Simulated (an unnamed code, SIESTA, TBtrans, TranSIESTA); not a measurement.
# 2 layers of graphene between Cu(111) leads, 3.35 Å off each face (relaxed at zero bias, lead layers held): electron transport, part 3 of 3

A study of how the conductance of 2 layers of graphene between Cu(111) leads, 3.35 Å off each face (relaxed at zero bias, lead layers held) changes with the level of theory. The current runs along the third cell vector; the first and last atoms are layers of the leads.

SIESTA 5.4.2, the unnamed code, TranSIESTA 5.4.2 and TBtrans 5.4.2; PBE, numerical atomic orbitals (DZP), PseudoDojo norm-conserving files converted to PSML; other levels are named step by step (the session's first sound run).

So far, transmission at the Fermi level: step 3 (the same cell by plane waves, PBE) 8.0e-4; step 6 (TBtrans, PBE PseudoDojo norm-conserving, case PBE, DZP) 7.2e-4; step 9 (TBtrans, PBE PseudoDojo norm-conserving, case periodic cell) 7.3e-4; step 10 (TBtrans, PBE PseudoDojo norm-conserving, case basis TZP) 7.8e-4; step 11 (TBtrans, PBE PseudoDojo norm-conserving, case basis DZ) 2.3e-4.

In doubt: a PseudoDojo file used here is known to give poor structures and forces, which bears on pressures, cells, forces and phonons.

### 13. The electrode run with other settings

This step: PBE, numerical atomic orbitals (DZP), PseudoDojo norm-conserving files converted to PSML; periodic bulk run (SIESTA 5.4.2).

System of this step: principal layer of the lead. Symmetry: Fm-3m, No. 225, cubic system. Conventional cell: a = 3.640 Å, b = 3.640 Å, c = 3.640 Å, α = 90.00°, β = 90.00°, γ = 90.00°. Nearest to Cu lie 12 Cu at 2.57 Å.

File ELEC.fdf:

```
SystemLabel ELEC
NumberOfAtoms 3
NumberOfSpecies 2
%block ChemicalSpeciesLabel
  1 29 Cu
  2 6 C
%endblock ChemicalSpeciesLabel
LatticeConstant 1.0 Ang
%block LatticeVectors
  2.573869 0.000000 0.000000
  1.286934 2.229036 0.000000
  0.000000 0.000000 6.304665
%endblock LatticeVectors
AtomicCoordinatesFormat Ang
%block AtomicCoordinatesAndAtomicSpecies
  0.000000 0.000000 1.050777 1
  1.286934 0.743012 3.152332 1
  2.573869 1.486024 5.253887 1
%endblock AtomicCoordinatesAndAtomicSpecies
XC.Functional GGA
XC.Authors PBE
PAO.BasisSize DZP
PAO.EnergyShift 0.01 Ry
PAO.SplitNorm 0.15
Mesh.Cutoff 40 Ry
ElectronicTemperature 300 K
Spin non-polarized
MaxSCFIterations 100
SCF.MustConverge true
SCF.DM.Tolerance 0.0001
SCF.H.Tolerance 0.001 eV
SCF.Mixer.Method Pulay
SCF.Mixer.Weight 0.05
SCF.Mixer.History 10
WriteMullikenPop 1
%block kgrid.MonkhorstPack
  10 0 0 0.0
  0 10 0 0.0
  0 0 16 0.0
%endblock kgrid.MonkhorstPack
Diag.ParallelOverK true
TS.HS.Save true
TS.DE.Save true
```

The run is started by

```
OMP_NUM_THREADS=1 mpirun -n 8 siesta ELEC.fdf > dzp.v0.lead.out
```

The run finished. A setting was moved off its sound value on purpose, so it serves as a test and not as the result.

The fault put into the input: a real-space mesh far too coarse (mesh = 40).

The mesh can't hold the hard parts of the density, so energies and potentials ripple from atom to atom; 250 to 300 Ry serves these files.

### 14. Self-consistent junction, 0 V, case mesh cutoff 40 Ry

This step: PBE, numerical atomic orbitals (DZP), PseudoDojo norm-conserving files converted to PSML; open system by non-equilibrium Green functions (TranSIESTA 5.4.2).

System of this step: 2 layers of graphene between Cu(111) leads, 3.35 Å off each face as built, then relaxed. The cell holds 18 atoms: 14 Cu and 4 C. Its edges and angles: a = 2.574 Å, b = 2.574 Å, c = 37.350 Å, α = 90.0°, β = 90.0°, γ = 60.0°. Regions: left electrode layer, 3 atoms (3 Cu); scattering region, 12 atoms (8 Cu and 4 C); right electrode layer, 3 atoms (3 Cu). The structure's axis is c.

Changed here: mesh cutoff 40 Ry. The electrode was run again at this level first.

File DEV.fdf:

```
SystemLabel DEV
NumberOfAtoms 18
NumberOfSpecies 2
%block ChemicalSpeciesLabel
  1 29 Cu
  2 6 C
%endblock ChemicalSpeciesLabel
LatticeConstant 1.0 Ang
%block LatticeVectors
  2.573869 0.000000 0.000000
  1.286934 2.229036 0.000000
  0.000000 0.000000 37.350215
%endblock LatticeVectors
AtomicCoordinatesFormat Ang
%block AtomicCoordinatesAndAtomicSpecies
  0.000000 0.000000 1.050777 1
  1.286934 0.743012 3.152332 1
  2.573869 1.486024 5.253887 1
  -0.000037 -0.000002 7.360303 1
  1.286852 0.742957 9.429787 1
  2.572601 1.485295 11.483334 1
  2.573850 1.486004 14.829803 2
  -0.000021 -0.000021 14.826958 2
  1.286950 0.743022 18.312243 2
  2.573885 1.486034 18.313017 2
  1.285355 0.742094 21.666719 1
  2.574244 1.486231 23.714092 1
  0.001858 0.001064 25.777846 1
  1.287611 0.743914 27.872497 1
  2.573875 1.486019 29.985152 1
  0.000000 0.000000 32.096327 1
  1.286934 0.743012 34.197882 1
  2.573869 1.486024 36.299437 1
%endblock AtomicCoordinatesAndAtomicSpecies
XC.Functional GGA
XC.Authors PBE
PAO.BasisSize DZP
PAO.EnergyShift 0.01 Ry
PAO.SplitNorm 0.15
Mesh.Cutoff 40 Ry
ElectronicTemperature 300 K
Spin non-polarized
MaxSCFIterations 100
SCF.MustConverge true
SCF.DM.Tolerance 0.002
SCF.H.Tolerance 0.03 eV
TS.SCF.DM.Tolerance 0.0001
TS.SCF.H.Tolerance 2.205e-04 Ry
SCF.Mixer.Method Pulay
SCF.Mixer.Weight 0.05
SCF.Mixer.History 10
WriteMullikenPop 1
%block kgrid.MonkhorstPack
  10 0 0 0.0
  0 10 0 0.0
  0 0 2 0.0
%endblock kgrid.MonkhorstPack
%block TS.Elecs
  Left
  Right
%endblock TS.Elecs
%block TS.Elec.Left
  HS ELEC.TSHS
  DM-init bulk
  chemical-potential Left
  semi-inf-direction -A3
  electrode-position 1
  bulk true
  Eta 0.0001 eV
  Out-of-core true
  tbt.Out-of-core false
%endblock TS.Elec.Left
%block TS.Elec.Right
  HS ELEC.TSHS
  DM-init bulk
  chemical-potential Right
  semi-inf-direction +A3
  electrode-position end -1
  bulk true
  Eta 0.0001 eV
  Out-of-core true
  tbt.Out-of-core false
%endblock TS.Elec.Right
%block TS.ChemPots
  Left
  Right
%endblock TS.ChemPots
%block TS.ChemPot.Left
  mu V/2
  contour.eq
    begin
      C-Left
      T-Left
    end
%endblock TS.ChemPot.Left
%block TS.Contour.C-Left
  part circle
  from -130.0 eV + V/2 to -10 kT + V/2
  points 40
  method g-legendre
%endblock TS.Contour.C-Left
%block TS.Contour.T-Left
  part tail
  from prev to inf
  points 10
  method g-fermi
%endblock TS.Contour.T-Left
%block TS.ChemPot.Right
  mu -V/2
  contour.eq
    begin
      C-Right
      T-Right
    end
%endblock TS.ChemPot.Right
%block TS.Contour.C-Right
  part circle
  from -130.0 eV - V/2 to -10 kT - V/2
  points 40
  method g-legendre
%endblock TS.Contour.C-Right
%block TS.Contour.T-Right
  part tail
  from prev to inf
  points 10
  method g-fermi
%endblock TS.Contour.T-Right
TS.Elecs.Neglect.Principal true
TS.Contours.Eq.Pole 2.5 eV
%block TS.Contours.nEq
  neq
%endblock TS.Contours.nEq
%block TS.Contour.nEq.neq
  part line
  from -|V|/2 - 5 kT to |V|/2 + 5 kT
  delta 0.02 eV
  method mid-rule
%endblock TS.Contour.nEq.neq
Diag.ParallelOverK true
SaveElectrostaticPotential true
DM.UseSaveDM true
SolutionMethod transiesta
TS.Voltage 0 eV
TS.SCF.dQ.Converge false
TS.Contours.nEq.Eta 0.005 eV
```

The run is started by

```
OMP_NUM_THREADS=1 mpirun -n 8 siesta DEV.fdf > dzp.v0.scf0.out
```

The run finished; it serves as a test, and its numbers are not taken as the result.

The two runs compared:

```
                            quantity  this run  sound run  difference
excess charge of the open region (e)   -0.0212   -0.00491     -0.0163
```

One result that differs is the excess charge of the open region, -0.0212 e against -0.00491 e.

### 15. T(E) at 0 V, case mesh cutoff 40 Ry

This step: PBE, numerical atomic orbitals (DZP), PseudoDojo norm-conserving files converted to PSML; open system by non-equilibrium Green functions (TBtrans 5.4.2).

File TBT.fdf:

```
TS.Voltage 0 eV
%block TBT.k
  20 0 0 0.0
  0 20 0 0.0
  0 0 1 0.0
%endblock TBT.k
%block TBT.Contour.line
  from -1.02 eV to 1.02 eV
  delta 0.04 eV
  method mid-rule
%endblock TBT.Contour.line
TBT.T.Bulk true
TBT.DOS.Gf true
TBT.T.Eig 0
TBT.Elecs.Eta 0.0001 eV
%include DEV.fdf
```

The run is started by

```
OMP_NUM_THREADS=1 mpirun -n 8 tbtrans TBT.fdf > dzp.v0.tbt0.out
```

The run finished; it serves as a test, and its numbers are not taken as the result.

Side by side:

```
                       quantity  this run  sound run  difference
transmission at the Fermi level  3.407e-4   7.234e-4     -3.8e-4
      open channels of the lead   0.87197    0.80223      0.0697
               conductance (G₀)  2.142e-4   7.234e-4     -5.1e-4
    conductance per area (S/m²)  2.893e11   9.770e11     -6.9e11
```

One result that differs is the conductance, 2.1e-4 G₀ against 7.2e-4 G₀.

### 16. Summary of results

```json
{
  "conductance, PBE, DZP": "7.2e-4 G₀",
  "conductance, basis SZP": "3.3e-4 G₀",
  "conductance, periodic cell": "7.3e-4 G₀",
  "conductance, basis TZP": "7.8e-4 G₀",
  "conductance, basis DZ": "2.3e-4 G₀",
  "largest force component left on a free atom in the relaxation shown, at its settings": "0.0492 eV/Å"
}
```

In words: The conductance is 7.2e-4 G0 by PBE, DZP and spans 2.3e-4 (basis DZ) to 7.8e-4 G0 (basis TZP) over the 5 levels of the ladder counted here; side tests aren't counted. So the choice decides the result. In the case PBE, DZP the junction passes 0.090 % of what the lead's channels allow, which is tunnelling. Plane waves give T(E_F) = 8.0e-4 against 7.2e-4 by PBE, DZP, in good agreement. The transverse mesh and the energy step were not refined, so the conductance is not shown to be converged. TranSIESTA warns that the electrodes have fewer than the 20 k-points along the current that it recommends. The plane-wave run warns that its end layers differ from a bulk lead by over 25 meV. No dispersion term is used, so the spacings between layers rest largely on the typed start and the fixed cell length. Of the session's 21 records, 7 are not shown: repeated electrode runs and relaxations, cycles of the same form as earlier ones, some side tests of settings, or summaries that rest on unsound runs.

[Logs are printed without paths, hosts, clocks, repeated set-up lines and the standing remarks that a program may print on its own settings, such as how far it seeks lower states.]

[Hosts, paths, dates, database ids (printed as entryN), source tags and the programs' standing remarks are cut or masked in the printed files.]
